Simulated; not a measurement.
## The 3-layer 1T-ZrS2 (AA) between two gates

Aim: screening and gap of the neutral 3-layer 1T-ZrS2 (AA) between oppositely charged gates.

Main program and level: unnamed code; plane-wave DFT, r2SCAN-D4, built-in PAW, in the first sound run; inputs show where later runs differ.

This is a report of a sequence of runs, with most program output left out.

## (1) Set-up

The cell holds 9 atoms: 6 S and 3 Zr. Cell: a = 3.680 Å, b = 3.680 Å, c = 33.452 Å, α = 90.0°, β = 90.0°, γ = 120.0°. Regions: layer 1: 1T-ZrS2, 3 atoms (2 S and 1 Zr); layer 2: 1T-ZrS2, 3 atoms (2 S and 1 Zr); layer 3: 1T-ZrS2, 3 atoms (2 S and 1 Zr). Vacuum lies along c.

## (2) Relaxing the slab

The starting cell is a guess, so the in-plane lattice and the atoms are relaxed first, with the slab cut off from its images along the normal. The program lengthens the vector along the normal by itself, so c and the volume that it reports differ from the typed ones.

The input, input.yaml:

```yaml
crystal:
  lattice:
    - [3.68, 0.0, 0.0]
    - [-1.84, 3.1869734859, 0.0]
    - [0.0, 0.0, 33.4524123905]
  atoms:
    - { symbol: S, position: [0.6666666667, 0.3333333333, 0.2690388931] }
    - { symbol: Zr, position: [0.0, 0.0, 0.3161327184] }
    - { symbol: S, position: [0.3333333333, 0.6666666667, 0.3632265437] }
    - { symbol: S, position: [0.6666666667, 0.3333333333, 0.4529061747] }
    - { symbol: Zr, position: [0.0, 0.0, 0.5] }
    - { symbol: S, position: [0.3333333333, 0.6666666667, 0.5470938253] }
    - { symbol: S, position: [0.6666666667, 0.3333333333, 0.6367734563] }
    - { symbol: Zr, position: [0.0, 0.0, 0.6838672816] }
    - { symbol: S, position: [0.3333333333, 0.6666666667, 0.7309611069] }
  periodic: [true, true, false]
kpoints:
  mp_grid: { grid: [12, 12, 1] }
hamiltonian:
  xc: r2scan
  dispersion: d4
scf:
  occupations: { method: fermi_dirac, width: 0.05 }
  convergence: { dr2_threshold: 1.0e-09 }
relax:
  f_tol: 0.004
  max_steps: 90
  cell: {}
output:
  write_potential: true
  write_density: true
  volumetric_format: npy
```

On the command line:

```
$ dft run input.yaml --threads 8 --pin off --max-ram 12288MiB --backend cpu --events-out ev --progress --plain --runs-dir out
```

Wall time 62 s (8 threads of Arm Neoverse V2, shared host); peak memory 3.3 GiB.

The steps of the relaxation:

```
step  energy less that of the first step (eV)  largest force component (eV/Å)  volume (Å³)
   1                                   0.0000                          1.4967       641.58
   2                                  -0.4445                          0.8439       636.08
   3                                  -0.6226                          0.0686       644.22
   4                                  -0.6265                          0.0237       641.96
   5                                  -0.6266                          0.0017       642.13
  6*                                  -0.6266                          0.0017       642.13
```

Relaxation steps marked * repeat the geometry before them on a plane-wave basis chosen anew for their cell, so energy and pressure can jump there.

Forces are held to the 12 operations that the run works with; a distortion that breaks them can't arise in this run.

| cell as run | before | after | change |
| --- | --- | --- | --- |
| a (Å) | 3.680 | 3.682 | +0.0 % |
| b (Å) | 3.680 | 3.682 | +0.0 % |

The atoms that moved most (Å, along periodic axes as changes of fractional coordinates times the final cell, across vacuum about the mean position):

```csv
atom,dx,dy,dz,length
S1,0.000,0.000,0.347,0.347
S9,0.000,0.000,-0.347,0.347
Zr8,0.000,0.000,-0.210,0.210
Zr2,0.000,0.000,0.210,0.210
S4,0.000,0.000,0.138,0.138
S6,0.000,0.000,-0.138,0.138
S3,0.000,0.000,0.073,0.073
S7,0.000,0.000,-0.073,0.073
```

The lattice constant a goes from 3.680 to 3.682 Å.

## (3) Gated layer, displacement field 0

The slab is cut off from its images along the normal. Two sheets of opposite charge stand for the gates, so the stack stays neutral in a displacement field; barriers ahead of the sheets keep electrons from leaking to them. The uncharged case sets the zero.

The cell differs from the one that the last finished run ended in (c 54.705 → 60.258 Å).

The input, input.yaml:

```yaml
crystal:
  lattice:
    - [3.6815714758, 0.0, 0.0]
    - [-1.8407857379, 3.1883344239, 0.0]
    - [0.0, 0.0, 60.2582981052]
  atoms:
    - { symbol: S, position: [0.6666666667, 0.3333333333, 0.377541363] }
    - { symbol: Zr, position: [0.0, 0.0, 0.4014036775] }
    - { symbol: S, position: [0.3333333333, 0.6666666667, 0.4252738482] }
    - { symbol: S, position: [0.6666666667, 0.3333333333, 0.4761407646] }
    - { symbol: Zr, position: [0.0, 0.0, 0.5] }
    - { symbol: S, position: [0.3333333333, 0.6666666667, 0.5238592354] }
    - { symbol: S, position: [0.6666666667, 0.3333333333, 0.5747261518] }
    - { symbol: Zr, position: [0.0, 0.0, 0.5985963225] }
    - { symbol: S, position: [0.3333333333, 0.6666666667, 0.622458637] }
  periodic: [true, true, false]
  symmetry: { detect: true }
kpoints:
  mp_grid: { grid: [24, 24, 1] }
  band_path:
    path: [[0, 0, 0], [0.5, 0, 0], [0.33333333, 0.33333333, 0], [0, 0, 0]]
    npoints: 16
hamiltonian:
  xc: r2scan
  dispersion: d4
scf:
  occupations: { method: fermi_dirac, width: 0.02585 }
  convergence: { dr2_threshold: 1.0e-10 }
output:
  forces: true
  eigenvalues: true
  dos: { projected: true, e_range: [-3, 3], de: 0.01 }
  write_potential: true
  write_density: true
  volumetric_format: npy
  elf: true
external_charges:
  - { charge: 0, barrier: 10, axis: 3, height: 42.008, sigma: 0.25 }
  - { charge: 0, barrier: 10, axis: 3, height: 18.25, sigma: 0.25 }
```

Wall time 1.8 min (8 threads); peak memory 4.4 GiB; 14 min of CPU time.

Numbers from this step:

```yaml
gap_on_the_k_mesh: 1.467 eV
gap_along_the_path: 1.467 eV
smallest_direct_gap_along_the_path: 1.994 eV
gap_the_smaller_of_path_and_mesh: 1.467 eV
potential_beyond_the_upper_barrier_and_gate_less_the_barrier_from_the_fermi_level: 6.026 eV
```

Running mean over a fixed 2.5 Å (it still follows the layers) of the planar mean; beyond a gate it holds the 10 eV model barrier. Table of electron's electrostatic potential energy less the Fermi level by z:

z (Å), electron's electrostatic potential energy less the Fermi level (eV) and a bar from the least value:
```
        5       16.0 ##############################
        6       16.0 ##############################
        7       16.0 ##############################
        8       16.0 ##############################
        9       16.0 ##############################
       10       16.0 ##############################
       11       16.0 ##############################
       12       16.0 ##############################
       13       16.0 ##############################
       14       16.0 ##############################
       15       16.0 ##############################
       16       16.0 ##############################
       17       15.3 #############################
       18       12.0 #########################
       19        8.6 #####################
       20        6.0 ##################
       21        4.6 ################
       22        0.4 ###########
       23       -5.5 ####
       24       -8.4 
       25       -7.3 #
       26       -1.6 ########
       27        1.7 #############
       28        0.0 ##########
       29       -5.8 ###
       30       -8.5 
       31       -7.1 ##
       32       -1.3 #########
       33        1.8 #############
       34       -0.2 ##########
       35       -6.1 ###
       36       -8.5 
       37       -6.9 ##
       38       -0.8 #########
       39        3.9 ###############
       40        5.9 ##################
       41        7.6 ####################
       42       11.0 ########################
       43       14.4 ############################
       44       16.0 ##############################
       45       16.0 ##############################
       46       16.0 ##############################
       47       16.0 ##############################
       48       16.0 ##############################
       49       16.0 ##############################
       50       16.0 ##############################
       51       16.0 ##############################
       52       16.0 ##############################
       53       16.0 ##############################
       54       16.0 ##############################
       55       16.0 ##############################
       56       16.0 ##############################
```

The density of states has structure finer than the step of the table below, so its rows give means over 0.1 eV, whole bins alone (the curve runs from -3 to 2.17 eV). Peaks (eV: height): -2.88: 16.4, -2.82: 18.6, -2.77: 17.0, -2.73: 17.3, -2.67: 16.2, -1.87: 13.4, 1.36: 10.4.

Density of states against energy, zero at the Fermi level of the run, which the smearing sets inside the gap; means over each step:

| energy (eV) | density of states (states/eV a cell) |
| --- | --- |
| -2.9 | 11.3 |
| -2.8 | 15.7 |
| -2.7 | 13.9 |
| -2.6 | 7.77 |
| -2.5 | 7.50 |
| -2.4 | 4.17 |
| -2.3 | 4.49 |
| -2.2 | 6.67 |
| -2.1 | 8.37 |
| -2.0 | 8.90 |
| -1.9 | 11.9 |
| -1.8 | 11.4 |
| -1.7 | 8.71 |
| -1.6 | 7.29 |
| -1.5 | 7.56 |
| -1.4 | 5.87 |
| -1.3 | 7.53 |
| -1.2 | 4.33 |
| -1.1 | 6.21 |
| -1.0 | 2.41 |
| -0.9 | 2.40 |
| -0.8 | 3.81 |
| -0.7 | 0.273 |
| -0.6 | 0 |
| -0.5 | 0 |
| -0.4 | 0 |
| -0.3 | 0 |
| -0.2 | 0 |
| -0.1 | 0 |
| 0.0 | 0 |
| 0.1 | 0 |
| 0.2 | 0 |
| 0.3 | 0 |
| 0.4 | 0 |
| 0.5 | 0 |
| 0.6 | 0 |
| 0.7 | 0.257 |
| 0.8 | 1.93 |
| 0.9 | 3.82 |
| 1.0 | 4.24 |
| 1.1 | 4.64 |
| 1.2 | 5.19 |
| 1.3 | 8.38 |
| 1.4 | 8.43 |
| 1.5 | 6.87 |
| 1.6 | 7.00 |
| 1.7 | 6.11 |
| 1.8 | 6.21 |
| 1.9 | 5.29 |
| 2.0 | 3.06 |
| 2.1 | 2.86 |

Projected DOS per atom over height of the atomic layer and energy from the Fermi level. Layers: S Zr S S Zr S S Zr S from below.

Ten even steps from '0' (0.00 states/eV) to '9' (2.20 states/eV), each cell a mean:
```
030030030
060060060
080080080
090090090
050050050
030030030
000000000
000000000
000000000
000000000
000000000
000000000
101101101
202202202
404303404
404404404
616515616
717616717
414515414
213313312
636636636
747636747
```
Columns: height of the atomic layer (Å) from 22.8 to 37.5 (not evenly spaced); rows upwards: energy from the Fermi level (eV) from -2.98 to 2.17.

The electronic bands at the labelled points (eV, zero at the Fermi level of the run, which the smearing sets inside the gap):

| point | band 33 | band 34 | band 35 | band 36 | band 37 | band 38 | band 39 | band 40 |
| --- | --- | --- | --- | --- | --- | --- | --- | --- |
| Γ | -0.79 | -0.79 | -0.75 | -0.75 | 1.24 | 1.24 | 1.26 | 1.26 |
| halfway | -1.57 | -1.34 | -1.16 | -0.95 | 1.11 | 1.14 | 1.17 | 2.43 |
| M | -1.85 | -1.75 | -1.68 | -1.55 | 0.72 | 0.79 | 0.84 | 2.99 |
| halfway | -2.44 | -2.10 | -1.95 | -1.79 | 1.36 | 1.44 | 1.51 | 2.92 |
| K | -2.47 | -2.47 | -2.31 | -2.15 | 1.94 | 1.98 | 2.02 | 2.70 |
| halfway | -2.27 | -1.27 | -1.19 | -1.13 | 1.66 | 1.72 | 1.78 | 1.90 |
| Γ | -0.79 | -0.79 | -0.75 | -0.75 | 1.24 | 1.24 | 1.26 | 1.26 |

ELF in the ca plane at fractional y = 0.000, with atoms of Zr within 0.2 Å of it. It is the smooth field of the valence electrons, not physical close to the nuclei.

Values, 6 rows by 16 columns, each cell a mean:
```
0.00 0.00 0.00 0.00 0.00 0.00 0.05 0.11 0.63 0.59 0.10 0.03 0.04 0.12 0.64 0.57
0.00 0.00 0.00 0.00 0.00 0.03 0.33 0.54 0.29 0.29 0.55 0.17 0.25 0.53 0.29 0.29
0.00 0.00 0.00 0.00 0.00 0.11 0.59 0.78 0.39 0.46 0.78 0.31 0.42 0.77 0.37 0.49
0.00 0.00 0.00 0.00 0.00 0.09 0.54 0.75 0.32 0.38 0.75 0.28 0.39 0.75 0.30 0.41
0.00 0.00 0.00 0.00 0.00 0.02 0.21 0.37 0.42 0.38 0.38 0.11 0.17 0.36 0.44 0.37
0.00 0.00 0.00 0.00 0.00 0.00 0.03 0.08 0.59 0.58 0.06 0.02 0.03 0.09 0.58 0.57
```
Columns run along c (16.0 Å, from fractional 0.26 to 0.52 of the cell), rows up along a (3.7 Å). Atoms in or near the plane, at fractional coordinates: Zr at (0.40, 0.00), Zr at (0.50, 0.00).

Valence density in the ca plane at fractional y = 0.000, with atoms of Zr within 0.2 Å of it. It is the smooth field of the valence electrons, not physical close to the nuclei.

Values in e/Å³, 6 rows by 16 columns, each cell a mean:
```
0.0 0.0 0.0 0.0 0.0 0.0 0.0 0.1 2.5 2.1 0.1 0.0 0.0 0.2 2.6 2.0
0.0 0.0 0.0 0.0 0.0 0.0 0.1 0.2 0.5 0.4 0.2 0.0 0.1 0.2 0.5 0.4
0.0 0.0 0.0 0.0 0.0 0.0 0.1 0.3 0.2 0.2 0.3 0.1 0.1 0.3 0.2 0.2
0.0 0.0 0.0 0.0 0.0 0.0 0.1 0.3 0.2 0.2 0.3 0.1 0.1 0.3 0.2 0.2
0.0 0.0 0.0 0.0 0.0 0.0 0.0 0.2 1.0 0.8 0.2 0.0 0.0 0.2 1.0 0.8
0.0 0.0 0.0 0.0 0.0 0.0 0.0 0.1 2.8 2.5 0.1 0.0 0.0 0.2 2.9 2.3
```
Columns run along c (16.0 Å, from fractional 0.26 to 0.52 of the cell), rows up along a (3.7 Å). Atoms in or near the plane, at fractional coordinates: Zr at (0.40, 0.00), Zr at (0.50, 0.00).

Electrostatic potential energy in the ca plane at fractional y = 0.000, with atoms of Zr within 0.2 Å of it. With pseudopotentials it is smooth inside the atoms' cores, unlike the true potential.

Ten even steps from '0' (-67 eV) to '9' (10 eV), each cell a mean:
```
99999999988888888888763000267888888887510015
99999999988888888888875312577888888887642246
99999999988888888888877656778888888887766667
99999999988888888888777777777888888887777777
99999999988888888888778888877788888877788887
99999999988888888888777777777888888877777777
99999999988888888888877767778888888887777777
99999999988888888888876544678888888887754457
99999999988888888888774100367888888887520025
99999999988888888888763000267888888887400004
```
Columns run along c (16.0 Å, from fractional 0.26 to 0.52 of the cell; values clipped at the 3rd and 97th percentile), rows up along a (3.7 Å). Atoms in or near the plane, at fractional coordinates: Zr at (0.40, 0.00), Zr at (0.50, 0.00).

The gap, the smaller of path and mesh, is 1.467 eV.

## (4) Gated layer, displacement field 0.543 V/nm

input.yaml, as its differences from that of step 3:

```diff
@@ -31,3 +31,2 @@
   eigenvalues: true
-  dos: { projected: true, e_range: [-3, 3], de: 0.01 }
   write_potential: true
@@ -35,5 +34,6 @@
   volumetric_format: npy
-  elf: true
 external_charges:
   - { charge: 0, barrier: 10, axis: 3, height: 42.008, sigma: 0.25 }
+  - { charge: -0.003521, axis: 3, height: 43.508, sigma: 0.5 }
   - { charge: 0, barrier: 10, axis: 3, height: 18.25, sigma: 0.25 }
+  - { charge: 0.003521, axis: 3, height: 16.75, sigma: 0.5 }
```

Wall time 97 s (8 threads); peak memory 3.9 GiB.

This step gave:

```yaml
gap_on_the_k_mesh: 1.397 eV
gap_along_the_path: 1.397 eV
smallest_direct_gap_along_the_path: 1.896 eV
gap_the_smaller_of_path_and_mesh: 1.397 eV
potential_beyond_the_upper_barrier_and_gate_less_the_barrier_from_the_fermi_level: 6.379 eV
```

The electronic bands at the labelled points (eV, zero at the Fermi level of the run, which the smearing sets inside the gap):

```
  point  band 33  band 34  band 35  band 36  band 37  band 38  band 39  band 40
      Γ    -0.79    -0.79    -0.70    -0.70     1.20     1.20     1.26     1.26
halfway    -1.53    -1.35    -1.15    -0.93     1.07     1.14     1.22     2.39
      M    -1.86    -1.75    -1.64    -1.53     0.70     0.79     0.88     2.94
halfway    -2.42    -2.11    -1.94    -1.77     1.34     1.45     1.55     2.87
      K    -2.45    -2.44    -2.31    -2.13     1.91     1.99     2.07     2.68
halfway    -2.20    -1.29    -1.19    -1.09     1.64     1.72     1.81     1.90
      Γ    -0.79    -0.79    -0.70    -0.70     1.20     1.20     1.26     1.26
```

The gap, the smaller of path and mesh, is 1.397 eV.

## (5) Gated layer, displacement field 1.09 V/nm

input.yaml, as its differences from that of step 4:

```diff
@@ -36,4 +36,4 @@
   - { charge: 0, barrier: 10, axis: 3, height: 42.008, sigma: 0.25 }
-  - { charge: -0.003521, axis: 3, height: 43.508, sigma: 0.5 }
+  - { charge: -0.007043, axis: 3, height: 43.508, sigma: 0.5 }
   - { charge: 0, barrier: 10, axis: 3, height: 18.25, sigma: 0.25 }
-  - { charge: 0.003521, axis: 3, height: 16.75, sigma: 0.5 }
+  - { charge: 0.007043, axis: 3, height: 16.75, sigma: 0.5 }
```

It took 97 s on 8 threads; peak memory 3.8 GiB.

The gap, the smaller of path and mesh, is 1.278 eV.

## (6) Gated layer, displacement field 2.17 V/nm

input.yaml, as its differences from that of step 5:

```diff
@@ -31,2 +31,3 @@
   eigenvalues: true
+  dos: { projected: true, e_range: [-3, 3], de: 0.01 }
   write_potential: true
@@ -34,6 +35,7 @@
   volumetric_format: npy
+  elf: true
 external_charges:
   - { charge: 0, barrier: 10, axis: 3, height: 42.008, sigma: 0.25 }
-  - { charge: -0.007043, axis: 3, height: 43.508, sigma: 0.5 }
+  - { charge: -0.014086, axis: 3, height: 43.508, sigma: 0.5 }
   - { charge: 0, barrier: 10, axis: 3, height: 18.25, sigma: 0.25 }
-  - { charge: 0.007043, axis: 3, height: 16.75, sigma: 0.5 }
+  - { charge: 0.014086, axis: 3, height: 16.75, sigma: 0.5 }
```

Elapsed: 2 min, on 8 threads; peak memory 4.4 GiB.

The density of states has structure finer than the step of the table below, so its rows give means over 0.2 eV, whole bins alone (the curve runs from -3 to 2.35 eV). Peaks (eV: height): -2.89: 18.6, -2.82: 12.2, -2.59: 14.6, -2.46: 16.8, -2.35: 11.0, -1.86: 11.1, -1.42: 12.5.

The density of states by energy, zero at the Fermi level of the run, which the smearing sets inside the gap; means over each step:

energy (eV), density of states (states/eV a cell) and a bar:
```
     -2.8       10.1 ##############################
     -2.6        9.8 #############################
     -2.4        8.4 #########################
     -2.2        7.7 #######################
     -2.0        8.0 ########################
     -1.8        9.3 ############################
     -1.6        7.6 #######################
     -1.4        8.2 ########################
     -1.2        4.5 ##############
     -1.0        3.6 ###########
     -0.8        2.1 ######
     -0.6        1.5 #####
     -0.4        0.0 
     -0.2        0.0 
      0.0        0.0 
      0.2        0.0 
      0.4        0.0 
      0.6        1.0 ###
      0.8        2.0 ######
      1.0        3.8 ###########
      1.2        5.6 #################
      1.4        6.6 ####################
      1.6        6.8 ####################
      1.8        5.3 ################
      2.0        4.7 ##############
      2.2        4.8 ##############
```

The gap, the smaller of path and mesh, is 1.019 eV.

## (7) Gated layer, displacement field 4.34 V/nm

input.yaml, as its differences from that of step 6:

```diff
@@ -38,4 +38,4 @@
   - { charge: 0, barrier: 10, axis: 3, height: 42.008, sigma: 0.25 }
-  - { charge: -0.014086, axis: 3, height: 43.508, sigma: 0.5 }
+  - { charge: -0.028171, axis: 3, height: 43.508, sigma: 0.5 }
   - { charge: 0, barrier: 10, axis: 3, height: 18.25, sigma: 0.25 }
-  - { charge: 0.014086, axis: 3, height: 16.75, sigma: 0.5 }
+  - { charge: 0.028171, axis: 3, height: 16.75, sigma: 0.5 }
```

Run time: 2.1 min. Hardware: 8 threads; peak memory 4.4 GiB.

The gap, the smaller of path and mesh, is 0.492 eV.

## (8) The series together

This step: plane-wave DFT, r2SCAN-D4, built-in PAW; response to a displacement field between two gates.

The potential behind each gate is read from every run and counted from the uncharged case.

This step gave:

| Item | Value |
| --- | --- |
| electrostatic distance between the gates | 12.70 Å |
| geometric distance between the gates | 26.76 Å |

Electron's potential behind the upper gate less behind the lower, less the value without field. Table of step of the electron's potential energy between the gates by displacement field D/eps0:

```csv
displacement field D/eps0 (V/nm),step of the electron's potential energy between the gates (eV)
0.00,0
0.54,0.691
1.09,1.38
2.17,2.76
4.34,5.52
```

(Continued in part 2 of 2.)

[Logs are printed without paths, hosts, clocks, repeated set-up lines and the standing remarks that a program may print on its own settings, such as how far it seeks lower states.]

[Hosts, paths, dates, database ids (printed as entryN), source tags and the programs' standing remarks are cut or masked in the printed files.]

[Maps of the electrostatic potential energy from the program leave out the sawtooth potential of an applied field or a dipole correction, so their vacuum need not be flat; planar profiles and work functions include it.]
